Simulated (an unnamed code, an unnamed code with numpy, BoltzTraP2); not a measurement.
# Calculated records

```cif
data_scrhn2
_symmetry_space_group_name_H-M 'R-3m:H'
_symmetry_Int_Tables_number 166
_cell_length_a 3.1877
_cell_length_b 3.1877
_cell_length_c 13.6635
_cell_angle_alpha 90.000
_cell_angle_beta 90.000
_cell_angle_gamma 120.000
_cell_volume 120.24
loop_
_atom_site_label
_atom_site_type_symbol
_atom_site_symmetry_multiplicity
_atom_site_Wyckoff_symbol
_atom_site_fract_x
_atom_site_fract_y
_atom_site_fract_z
_atom_site_occupancy
Sc1 Sc 3 a 0.00000 0.00000 0.00000 1
Rh1 Rh 3 b 0.66667 0.33333 0.83333 1
N1 N 6 c 0.33333 0.66667 0.91031 1
_calc_subject 'ScRhN2 (invented, alpha-NaFeO2 type): polar coupling, polarons and model mobilities'
_calc_method 'DFT PBEsol, scalar-relativistic, plane waves, PAW'
_calc_program 'unnamed code and the unnamed code with numpy post-processing'
_calc_settings_of_one_run 'cutoff 420 eV, 15×15×15 k-mesh, fixed occupations'
_calc_cost '3 runs, 5.1 min in all on 2 threads of AMD EPYC 9R45, shared host (the runs of this entry)'
_calc_notes 'The structure was built from a prototype and need not be the compound’s stable phase. The continuum model cannot tell whether a carrier traps itself on a few atoms, as holes do in many halides and oxides. Two models stand side by side: the polaron model dresses the carrier and counts polar modes alone, while the relaxation-time model keeps the bare mass and adds acoustic and impurity scattering, so their mobilities need not agree. Hellwarth’s formula also reads low where kT is well under the phonon energy, by about 3kT/2ħω. These are closed-form models on parabolic, isotropic bands, good for trends. They leave out intervalley, optical deformation and piezoelectric scattering, so where polar coupling is weak the mobilities can be several times too high, for holes up to ten times. Semilocal functionals usually give gaps that are too small, and light masses that are too light along with them. Spin–orbit coupling is left out, which can shift and split bands of the heavier elements. The structure was built on a prototype and is not known to exist; its stability against other structures was not tested. The field response is not converged on this k-mesh.'
_calc_electron_polaron 'α = 0.301, binding 20.4 meV, Hellwarth mobility (polar modes) 602 cm²/Vs at 300 K'
_calc_hole_polaron 'α = 0.28, binding 19 meV, Hellwarth mobility (polar modes) 409 cm²/Vs at 300 K'
_calc_electron_mobility_model_300_k_1e17_cm_minus3 '1220 cm²/Vs'
_calc_hole_mobility_model_300_k_1e17_cm_minus3 '869 cm²/Vs'
_calc_electron_hydrogenic_level '1.47 meV, effective-mass donor or acceptor, conductivity mass and static constant'
_calc_electron_bohr_radius '99.8 Å'
_calc_hole_hydrogenic_level '2.34 meV, effective-mass donor or acceptor, conductivity mass and static constant'
_calc_hole_bohr_radius '62.8 Å'
_calc_froehlich_estimate_of_the_gap_shift '-39.1 meV, zero-point, weak-coupling estimate'
_calc_wannier_exciton_binding '5.09, 0.904 meV, with eps_inf and with eps_static'
```

[Launcher and loader lines and one remark on files are left out of these logs.]

[Logs are printed without paths, hosts, clocks, repeated set-up lines and the standing remarks that a program may print on its own settings, such as how far it seeks lower states.]

[Hosts, paths, dates, database ids (printed as entryN), source tags and the programs' standing remarks are cut or masked in the printed files.]
